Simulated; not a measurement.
# linear Sc chain: one chain at several levels of theory, part 3 of 4

How many channels does the linear Sc chain carry, and how sure is the answer?

DFT PBE, plane waves, PAW; relaxation of a chain's period (the session's first sound run).

So far, conductance of the lead as this run defines it (G₀): step 3 (bands of the perfect wire, level PBE, cutoff 420 eV) 2.79; step 5 (the wire at its relaxed period, level LDA, cutoff 420 eV) 2.96.

## 7. Bands of the perfect wire, level r2SCAN, cutoff 500 eV

This step: DFT r2SCAN, plane waves, PAW; channels and complex bands of a perfect chain.

The channels are counted again under r2SCAN, at the period that it gave. Its window is narrower, to save time.

File input.yaml:

```yaml
crystal:
  lattice:
    - [7.5, 0.0, 0.0]
    - [0.0, 7.5, 0.0]
    - [0.0, 0.0, 2.9410728279]
  atoms:
    - { symbol: Sc, position: [0.5, 0.5, 0.0], spin: 1.1 }
magnetization:
  spin_polarized: true
kpoints:
  mp_grid: { grid: [1, 1, 28] }
  band_path: { path: ["Γ", Z], npoints: 60 }
scf:
  occupations: { method: fermi_dirac, width: 0.05 }
hamiltonian:
  xc: r2scan
output:
  transmission:
    e_range: [-0.7, 0.7]
    de: 0.035
    kmesh: [1, 1]
    reduced_basis: true
    leads: [[0, 0]]
  dos: { projected: true, e_range: [-6, 4] }
```

Run with:

```console
> dft run input.yaml --threads 4 --pin off --max-ram 8192MiB --backend cpu --events-out ev --progress --plain --runs-dir out
```

Numbers of over 12 decimals in the logs are rounded to 6 here.

What it wrote:

```text
[...]
Crystal: 1 atoms, lattice volume = 165.435 Å³
Basis set: ecut = 500 eV, 4211 PW (Γ), exchange–correlation on 240×240×96 points (64 copies of the dense FFT grid, shifted against one another)
Bands: 11, of which v1, the nominal top of the filled ones, is band 6 counted from 1 (5 counted from 0)
Symmetry: 16 space group operations
[...]
--- Transmission ---
  basis      : 593 plane waves across, 4 finite elements along
  points     : 1, standing for a mesh of 1 x 1
[...]
crystal 0  : Sc1, at the sites [0, 0], period 2.9411 Å: whole cells are its period
[...]
filled         : 1.3 meV over the level at which it is neutral
    channels       : 2.000000e0 up, 1.000000e0 down
[...]
[key lines of the parts left out:]
SCF converged after 2 iterations
Magnetization: 1.8229 μB (6.4114 up, 4.5886 down)
Free energy (F): -2137.647834 eV
Fermi energy:    -1.036346 eV
```

Wall time 72 s (4 threads of Arm Neoverse V2, shared host); peak memory 0.86 GiB; 4.3 min of CPU time.

The open channels of the lead by energy, zero at the Fermi level:

| energy (eV) | spin up | spin down |
| --- | --- | --- |
| -0.700 | 3 | 1 |
| -0.665 | 3 | 1 |
| -0.595 | 3 | 1 |
| -0.560 | 3 | 1 |
| -0.490 | 3 | 1 |
| -0.455 | 3 | 1 |
| -0.420 | 3 | 1 |
| -0.350 | 4 | 1 |
| -0.315 | 4 | 1 |
| -0.280 | 4 | 1 |
| -0.210 | 4 | 1 |
| -0.175 | 4 | 1 |
| -0.105 | 2 | 1 |
| -0.070 | 2 | 1 |
| -0.035 | 2 | 1 |
| 0.000 | 2 | 1 |
| 0.035 | 2 | 1 |
| 0.070 | 2 | 1 |
| 0.105 | 2 | 1 |
| 0.175 | 2 | 1 |
| 0.210 | 2 | 1 |
| 0.280 | 3 | 1 |
| 0.315 | 3 | 1 |
| 0.350 | 3 | 1 |
| 0.420 | 4 | 1 |
| 0.455 | 2 | 1 |
| 0.490 | 2 | 1 |
| 0.560 | 6 | 1 |
| 0.595 | 6 | 1 |
| 0.665 | 6 | 2 |
| 0.700 | 6 | 2 |

At the computed energy nearest the Fermi level there are 2 spin-up and 1 spin-down channels, and the thermal average gives 1.52 G₀.

## 8. Relaxing the period

This step: DFT PBEsol, plane waves, PAW; relaxation of a chain's period.

The relaxation is repeated under another functional. PBEsol weakens PBE's gradient terms and usually lands between LDA and PBE.

input.yaml, the sections that differ from step 7:

```yaml
crystal:
  lattice:
    - [7.5, 0.0, 0.0]
    - [0.0, 7.5, 0.0]
    - [0.0, 0.0, 3.162]
  atoms:
    - { symbol: Sc, position: [0.5, 0.5, 0.0], spin: 1.0 }
kpoints:
  mp_grid: { grid: [1, 1, 26] }
hamiltonian:
  xc: pbesol
relax:
  cell: { fix: [a, b, alpha, beta, gamma] }
  max_steps: 60
# magnetization, scf: as in step 7
# output: removed
```

What it wrote:

```text
[...]
Crystal: 1 atoms, lattice volume = 177.862 Å³
Basis set: ecut = 420 eV, 3507 PW (Γ), exchange–correlation on 108×108×48 points (8 copies of the dense FFT grid, shifted against one another)
Bands: 10, of which v1, the nominal top of the filled ones, is band 6 counted from 1 (5 counted from 0)
Symmetry: 16 space group operations
[...]
-0.416192       0.000000       0.000000
        0.000000      -0.416192       0.000000
        0.000000       0.000000      -0.007981
  P = ⅓ Tr σ = -0.2801 GPa (-2.801 kbar)
--- Relaxed structure (5 steps of the walk, 5 accepted, 1 SCFs on fresh bases) ---
[...]
cell:  # Å, volume = 161.6869 Å³
    - [7.5, 0.0, 0.0]
    - [0.0, 7.5, 0.0]
    - [0.0, 0.0, 2.874433]
  atoms:
    - { symbol: Sc, position: [0.5, 0.5, 0.0] }
[key lines of the parts left out:]
SCF converged after 7 iterations
Magnetization: 1.8079 μB (6.4039 up, 4.5961 down)
Free energy (F): -2108.283863 eV
Fermi energy:    -0.948540 eV
```

Elapsed: 6.5 s, on 4 threads; peak memory 0.44 GiB; 23 s of CPU time.

The steps of the relaxation:

| step | energy less that of the first step (eV) | largest force component (eV/Å) | pressure (GPa) | volume (Å³) |
| --- | --- | --- | --- | --- |
| 1 | 0.0000 | 0.0000 | -0.78 | 177.86 |
| 2 | -0.0378 | 0.0000 | -0.66 | 173.38 |
| 3 | -0.0763 | 0.0000 | -0.38 | 164.70 |
| 4 | -0.0792 | 0.0000 | -0.26 | 161.17 |
| 5 | -0.0792 | 0.0000 | -0.28 | 161.69 |
| 6* | -0.0791 | 0.0000 | -0.28 | 161.69 |

Relaxation steps marked * repeat the geometry before them on a plane-wave basis chosen anew for their cell, so energy and pressure can jump there.

| cell as run | before | after | change |
| --- | --- | --- | --- |
| c (Å) | 3.162 | 2.874 | -9.1 % |

Final coordinates:

```xyz
1
Lattice="7.5000 0.0000 0.0000 0.0000 7.5000 0.0000 0.0000 0.0000 2.8744" Properties=species:S:1:pos:R:3
Sc    3.7500    3.7500    0.0000
```

The cell's length comes to 2.874 Å, -2.3 % against the first run, with an absolute moment of 1.81 μB a cell.

## 9. Bands of the perfect wire, level PBEsol, cutoff 420 eV

This step: DFT PBEsol, plane waves, PAW; channels and complex bands of a perfect chain.

The channels are counted again under PBEsol, at the period that it gave.

input.yaml, the sections that differ from step 8:

```yaml
crystal:
  lattice:
    - [7.5, 0.0, 0.0]
    - [0.0, 7.5, 0.0]
    - [0.0, 0.0, 2.8744334637]
  atoms:
    - { symbol: Sc, position: [0.5, 0.5, 0.0], spin: 1.07 }
kpoints:
  mp_grid: { grid: [1, 1, 28] }
  band_path: { path: ["Γ", Z], npoints: 60 }
output:
  transmission:
    e_range: [-2, 2]
    de: 0.035
    kmesh: [1, 1]
    reduced_basis: true
    leads: [[0, 0]]
  dos: { projected: true, e_range: [-6, 4] }
# magnetization, scf, hamiltonian: as in step 8
# relax: removed
```

What it wrote:

```text
[...]
Crystal: 1 atoms, lattice volume = 161.687 Å³
Basis set: ecut = 420 eV, 3145 PW (Γ)
Bands: 11, of which v1, the nominal top of the filled ones, is band 6 counted from 1 (5 counted from 0)
Symmetry: 16 space group operations
[...]
k-points: 15 of 28
[...]
Starting moments: Σ|m| = 1.07 μB on 1 of 1 site
[...]
--- Transmission ---
  basis      : 497 plane waves across, 4 finite elements along
  points     : 1, standing for a mesh of 1 x 1
[...]
crystal 0  : Sc1, at the sites [0, 0], period 2.8744 Å: whole cells are its period
[...]
filled         : 5.7 meV under the level at which it is neutral
    channels       : 5.000000e0 up, 1.000000e0 down
[...]
[key lines of the parts left out:]
SCF converged after 10 iterations
Magnetization: 1.7858 μB (6.3929 up, 4.6071 down)
Free energy (F): -2108.286240 eV
Fermi energy:    -0.965092 eV
```

The job ended after 16 s (4 threads; peak memory 0.51 GiB; 59 s of CPU time).

At the computed energy nearest the Fermi level there are 5 spin-up and 1 spin-down channels, and the thermal average gives 2.86 G₀.

## 10. The series together

Times are for 4 threads of Arm Neoverse V2, shared host. The series side by side:

| no. | level | conductance of the lead as this run defines it (G₀) | absolute moment (μB) | time | memory (GiB) |
| --- | --- | --- | --- | --- | --- |
| 1 | PBE | 2.786 | 1.763 | 17 s | 0.49 |
| 2 | LDA | 2.964 | 1.782 | 15 s | 0.44 |
| 3 | r2SCAN | 1.515 | 1.828 | 72 s | 0.86 |
| 4 | PBEsol | 2.855 | 1.786 | 16 s | 0.51 |

## 11. Relaxation of atoms and period, cutoff 1061.24 eV

This step: DFT PBE, plane waves, norm-conserving; relaxation of a chain's period.

The same functional on other atomic datasets tests how far the result hangs on the treatment of the cores. Against the first PBE run of this kind, the cutoff is 1061.24 eV against 420.

input.yaml, the sections that differ from step 9:

```yaml
crystal:
  lattice:
    - [7.5, 0.0, 0.0]
    - [0.0, 7.5, 0.0]
    - [0.0, 0.0, 3.162]
  atoms:
    - { symbol: Sc, position: [0.5, 0.5, 0.0], spin: 1.0 }
kpoints:
  mp_grid: { grid: [1, 1, 26] }
hamiltonian:
  xc: pbe
  pseudopotentials: { kind: nc }
relax:
  cell: { fix: [a, b, alpha, beta, gamma] }
  max_steps: 60
# magnetization, scf: as in step 9
# output: removed
```

What it wrote:

```text
[...]
Crystal: 1 atoms, lattice volume = 177.862 Å³
Basis set: ecut = 1061.244064 eV, 13981 PW (Γ), exchange–correlation on 160×160×72 points (8 copies of the dense FFT grid, shifted against one another)
Bands: 10, of which v1, the nominal top of the filled ones, is band 6 counted from 1 (5 counted from 0)
Symmetry: 16 space group operations
[...]
-0.396786      -0.000000      -0.000000
       -0.000000      -0.396786       0.000000
       -0.000000       0.000000      -0.016448
  P = ⅓ Tr σ = -0.2700 GPa (-2.700 kbar)
--- Relaxed structure (3 steps of the walk, 3 accepted, 1 SCFs on fresh bases) ---
[...]
cell:  # Å, volume = 165.5210 Å³
    - [7.5, 0.0, 0.0]
    - [0.0, 7.5, 0.0]
    - [0.0, 0.0, 2.942596]
  atoms:
    - { symbol: Sc, position: [0.5, 0.5, 0.0] }
[key lines of the parts left out:]
SCF converged after 5 iterations
Magnetization: 1.7291 μB (6.3646 up, 4.6354 down)
Free energy (F): -1314.038306 eV
Fermi energy:    -0.959217 eV
```

Elapsed: 12 s, on 4 threads; peak memory 0.8 GiB.

The cell's length comes to 2.943 Å, +0.0 % against the first run, with an absolute moment of 1.73 μB a cell.

## 12. Relaxing the period

This step: DFT PBE, plane waves, PAW; relaxation of a chain's period.

The same relaxation without spin shows what magnetism does to the bond.

input.yaml, the sections that differ from step 11:

```yaml
crystal:
  lattice:
    - [7.5, 0.0, 0.0]
    - [0.0, 7.5, 0.0]
    - [0.0, 0.0, 3.162]
  atoms:
    - { symbol: Sc, position: [0.5, 0.5, 0.0] }
hamiltonian:
  xc: pbe
# kpoints, scf, relax: as in step 11
# magnetization: removed
```

What it wrote:

```text
[...]
Crystal: 1 atoms, lattice volume = 177.862 Å³
Basis set: ecut = 420 eV, 3507 PW (Γ), exchange–correlation on 108×108×48 points (8 copies of the dense FFT grid, shifted against one another)
Bands: 10, of which v1, the nominal top of the filled ones, is band 6 counted from 1 (5 counted from 0)
Symmetry: 16 space group operations
[...]
k-points: 14 of 26
[...]
--- Stress (GPa, compression-positive) ---
       -0.434262       0.000000       0.000000
        0.000000      -0.434262       0.000000
        0.000000       0.000000       0.020825
  P = ⅓ Tr σ = -0.2826 GPa (-2.826 kbar)
--- Relaxed structure (7 steps of the walk, 6 accepted, 1 SCFs on fresh bases) ---
[...]
cell:  # Å, volume = 154.9307 Å³
    - [7.5, 0.0, 0.0]
    - [0.0, 7.5, 0.0]
    - [0.0, 0.0, 2.754324]
  atoms:
    - { symbol: Sc, position: [0.5, 0.5, 0.0] }
[key lines of the parts left out:]
SCF converged after 6 iterations
Free energy (F): -2132.881186 eV
Fermi energy:    -0.795472 eV
```

The job ended after 3.7 s (4 threads; peak memory 0.39 GiB; 13 s of CPU time).

The cell's length comes to 2.754 Å, -6.4 % against the first run, with spin left out. That is -13 % against the start, more than a small adjustment.

## 13. Comparing the runs

Times are for 4 threads of Arm Neoverse V2, shared host. Results by setting:

| no. | level | cell length along the wire (Å) | absolute moment (μB) | time | memory (GiB) |
| --- | --- | --- | --- | --- | --- |
| 1 | PBE | 2.942 | 1.723 | 4.7 s | 0.44 |
| 2 | LDA | 2.825 | 1.787 | 5.2 s | 0.41 |
| 3 | r2SCAN | 2.941 | 1.842 | 30 s | 0.82 |
| 4 | PBEsol | 2.874 | 1.808 | 6.5 s | 0.44 |
| 5 | PBE, NC files | 2.943 | 1.729 | 12 s | 0.8 |
| 6 | PBE, no spin | 2.754 | 0 | 3.7 s | 0.39 |

## 14. Two-component spinors, moment axis along the chain

This step: DFT PBE, plane waves, fully relativistic PAW; channels of a perfect chain with spin-orbit coupling.

Spin-orbit coupling mixes the spins and splits bands that cross or touch without it, so it can open or close channels. Fully relativistic datasets take the place of the scalar ones. The window is narrow, since spinor matrices are twice as large.

File input.yaml:

```yaml
crystal:
  lattice:
    - [7.5, 0.0, 0.0]
    - [0.0, 7.5, 0.0]
    - [0.0, 0.0, 2.9422965254]
  atoms:
    - { symbol: Sc, position: [0.5, 0.5, 0.0], spin: 1.06, spin_axis: [0.0, 0.0, 1.0] }
kpoints:
  mp_grid: { grid: [1, 1, 28] }
  band_path: { path: ["Γ", Z], npoints: 60 }
scf:
  occupations: { method: fermi_dirac, width: 0.05 }
hamiltonian:
  xc: pbe
  pseudopotentials: { kind: paw_fr }
output:
  transmission:
    e_range: [-0.42, 0.42]
    de: 0.035
    kmesh: [1, 1]
    reduced_basis: false
    leads: [[0, 0]]
magnetization:
  noncollinear: true
  spin_orbit: true
```

What it wrote:

```text
[...]
Crystal: 1 atoms, lattice volume = 165.504 Å³
Basis set: ecut = 420 eV, 3265 PW (Γ)
Bands: 20, of which v1, the nominal top of the filled ones, is band 11 counted from 1 (10 counted from 0)
Symmetry: 8 space group operations + 8 with time reversal
[...]
k-points: 15 of 28
Projection manifold: j_resolved (fully-relativistic pseudo-atomic orbitals)
[...]
Starting moments: Σ|m| = 1.06 μB on 1 of 1 site
[...]
SCF iter   1: F=—  HF=-2133.374418 eV  |F-HF|=—  |Δ(HF+E_count)|=         —  Δρ=2.52e-2  dr2=2.15e0  dr2_m=1.37e-1  ethr=3.10e-3  |M|=1.06e0 ∫|m|=1.06e0 μB  |m|>n=3.6e-4 m-floor=3.6e-4 τ_xc=8.9e-16 mc-row=3.6e-4  β_m=0.30  ⟨swp⟩=10.6  Hψ=2127  notcnv=0
[...]
SCF iter  13: F=-2133.000639 eV  HF=-2133.000639 eV  |F-HF|=3.30e-9  |Δ(HF+E_count)|=   1.25e-7  Δρ=1.67e-6  dr2=1.33e-9  dr2_m=1.05e-9  ethr=5.85e-10  |M|=1.76e0 ∫|m|=1.76e0 μB  |m|>n=0.0e0 m-floor=0.0e0 τ_xc=1.6e-3 mc-row=0.0e0  ⟨swp⟩=3.0  Hψ=918  notcnv=0
SCF 1 converged in 13 iterations: F = -2133.000639 eV  dr2 = 1.33e-9
[...]
transmission: 4 of 4 steps passed
SCF converged after 13 iterations
Magnetization: |M| = 1.7626 μB,  M = (-0.0000, -0.0000, +1.7626) μB
Absolute magnetization: 1.7626 μB (∫|m|, with the PAW one-centre terms)
  site 0: m = (+0.0000, +0.0000, +1.0715) μB, |m| = 1.0715 μB  (R = 1.21 Å)
Free energy (F): -2133.000639 eV
[...]
Internal energy: -2132.977297 eV  (E = F + TS)
E sigma→0 (E₀):  -2132.988968 eV
Entropy (-TS):   -0.023342 eV (-23.342 meV/atom)
Fermi energy:    -0.928801 eV
[...]
--- Band table (eV; the first three rows and the last of 15) ---
  k-point 0: bands = [... 7 lower, -28.6918, -4.0199, -2.9558, -1.4609, -0.9363, -0.7530, -0.6357, -0.2480, ... 5 higher]
  k-point 1: bands = [... 7 lower, -28.6984, -3.9867, -2.9251, -1.4391, -0.9263, -0.7441, -0.6117, -0.2395, ... 5 higher]
  k-point 2: bands = [... 7 lower, -28.7181, -3.8881, -2.8340, -1.3740, -0.8969, -0.7176, -0.5398, -0.3223, ... 5 higher]
  k-point 14: bands = [... 7 lower, -29.2029, -1.8333, -1.8247, -0.5565, -0.5479, -0.0757, 0.0332, 0.1376, ... 5 higher]
--- Transmission ---
  basis      : 497 plane waves across, 4 finite elements along
  points     : 1, standing for a mesh of 1 x 1
[...]
crystal 0  : Sc1, at the sites [0, 0], period 2.9423 Å: whole cells are its period
[...]
filled         : 3.5 meV under the level at which it is neutral
    channels       : 6.000000e0 of both spins
[...]
```

The job ended after 4.8 min (4 threads; peak memory 5 GiB).

This step gave:

```
energy at zero smearing                                    : -2132.9890 eV
total moment                                               : 1.763 μB
absolute moment                                            : 1.763 μB
conductance of the lead as this run defines it             : 2.787 G₀
channels at the energy nearest the Fermi level, both spins : 6
```

Open channels of the lead, both spins against energy, zero at the Fermi level:

energy (eV), open channels of the lead, both spins and a bar from the least value:
```
   -0.420        5.0 #########
   -0.385        5.0 #########
   -0.350        3.0 
   -0.315        5.0 #########
   -0.245        5.0 #########
   -0.210        5.0 #########
   -0.175        5.0 #########
   -0.140        5.0 #########
   -0.105        5.0 #########
   -0.070        5.0 #########
   -0.035        5.0 #########
    0.000        6.0 #############
    0.035        6.0 #############
    0.070        6.0 #############
    0.105        6.0 #############
    0.140        6.0 #############
    0.175        6.0 #############
    0.210        7.0 #################
    0.245        7.0 #################
    0.315        8.0 #####################
    0.350        8.0 #####################
    0.385       10.0 ##############################
    0.420       10.0 ##############################
```

The slowest values at each energy, most degenerate partners merged, listed up to 1.5 1/Å. Table of Im kz of the slowest decaying states by energy, zero at the Fermi level:

| energy (eV) | decay 1 (Å⁻¹) | decay 2 (Å⁻¹) | decay 3 (Å⁻¹) | decay 4 (Å⁻¹) |
| --- | --- | --- | --- | --- |
| -0.420 | 0.410 | 0.464 | 0.534 | 0.534 |
| -0.385 | 0.400 | 0.446 | 0.523 | 0.524 |
| -0.350 | 0.00189 | 0.390 | 0.426 | 0.512 |
| -0.280 | 0.368 | 0.384 | 0.489 | 0.490 |
| -0.245 | 0.357 | 0.360 | 0.477 | 0.478 |
| -0.210 | 0.334 | 0.345 | 0.464 | 0.466 |
| -0.175 | 0.305 | 0.333 | 0.452 | 0.453 |
| -0.140 | 0.272 | 0.321 | 0.432 | 0.438 |
| -0.070 | 0.189 | 0.294 | 0.385 | 0.409 |
| -0.035 | 0.126 | 0.279 | 0.358 | 0.394 |
| 0.000 | 0.264 | 0.329 | 0.378 | 0.380 |
| 0.035 | 0.248 | 0.296 | 0.361 | 0.363 |
| 0.070 | 0.231 | 0.258 | 0.343 | 0.346 |
| 0.140 | 0.151 | 0.191 | 0.302 | 0.306 |
| 0.175 | 0.0220 | 0.168 | 0.280 | 0.284 |
| 0.210 | 0.141 | 0.254 | 0.260 | 0.487 |
| 0.245 | 0.107 | 0.226 | 0.232 | 0.470 |
| 0.280 | 0.0560 | 0.193 | 0.201 | 0.453 |
| 0.350 | 0.0956 | 0.112 | 0.415 | 0.496 |
| 0.385 | 0.394 | 0.477 | 0.677 | 0.680 |
| 0.420 | 0.371 | 0.456 | 0.670 | 0.673 |

The electronic bands at the labelled points (eV, zero at the Fermi level):

| point | band 9 | band 10 | band 11 | band 12 | band 13 | band 14 | band 15 |
| --- | --- | --- | --- | --- | --- | --- | --- |
| Γ | -3.09 | -2.03 | -0.53 | -0.01 | 0.18 | 0.29 | 0.68 |
| halfway | -1.62 | -0.67 | -0.20 | -0.19 | 0.41 | 0.45 | 0.55 |
| Z | -0.90 | -0.90 | 0.37 | 0.38 | 0.85 | 0.96 | 1.07 |

At the computed energy nearest the Fermi level there are 6 spinor channels, and the thermal average gives 2.79 G₀. The run ends with an absolute moment of 1.76 μB a cell.

## 15. With spin-orbit coupling, moment axis across the chain

The starting moment is set across the chain: where a moment survives, spin-orbit coupling makes energy and bands depend on its direction.

Edit input.yaml of step 14 so:

```diff
@@ -6,3 +6,3 @@
   atoms:
-    - { symbol: Sc, position: [0.5, 0.5, 0.0], spin: 1.06, spin_axis: [0.0, 0.0, 1.0] }
+    - { symbol: Sc, position: [0.5, 0.5, 0.0], spin: 1.06, spin_axis: [0.0, 1.0, 0.0] }
 kpoints:
```

What it wrote:

```text
[...]
Crystal: 1 atoms, lattice volume = 165.504 Å³
Basis set: ecut = 420 eV, 3265 PW (Γ)
Bands: 20, of which v1, the nominal top of the filled ones, is band 11 counted from 1 (10 counted from 0)
Symmetry: 4 space group operations + 4 with time reversal
[...]
k-points: 15 of 28
Projection manifold: j_resolved (fully-relativistic pseudo-atomic orbitals)
[...]
--- Transmission ---
  basis      : 497 plane waves across, 4 finite elements along
  points     : 1, standing for a mesh of 1 x 1
[...]
crystal 0  : Sc1, at the sites [0, 0], period 2.9423 Å: whole cells are its period
[...]
filled         : 4.0 meV under the level at which it is neutral
    channels       : 6.000000e0 of both spins
[...]
[key lines of the parts left out:]
SCF converged after 13 iterations
Magnetization: |M| = 1.7625 μB,  M = (+0.0000, +1.7625, -0.0000) μB
Free energy (F): -2133.000630 eV
Fermi energy:    -0.928802 eV
```

Run time: 6.9 min. Hardware: 4 threads; peak memory 5.2 GiB.

Numbers from this step:

- conductance of the lead as this run defines it: 2.775 G₀

At the computed energy nearest the Fermi level there are 6 spinor channels, and the thermal average gives 2.78 G₀. The run ends with an absolute moment of 1.76 μB a cell.

(Part 3 of 4 ends here.)

[Logs are printed without paths, hosts, clocks, repeated set-up lines and the standing remarks that a program may print on its own settings, such as how far it seeks lower states.]

[Hosts, paths, dates, database ids (printed as entryN), source tags and the programs' standing remarks are cut or masked in the printed files.]
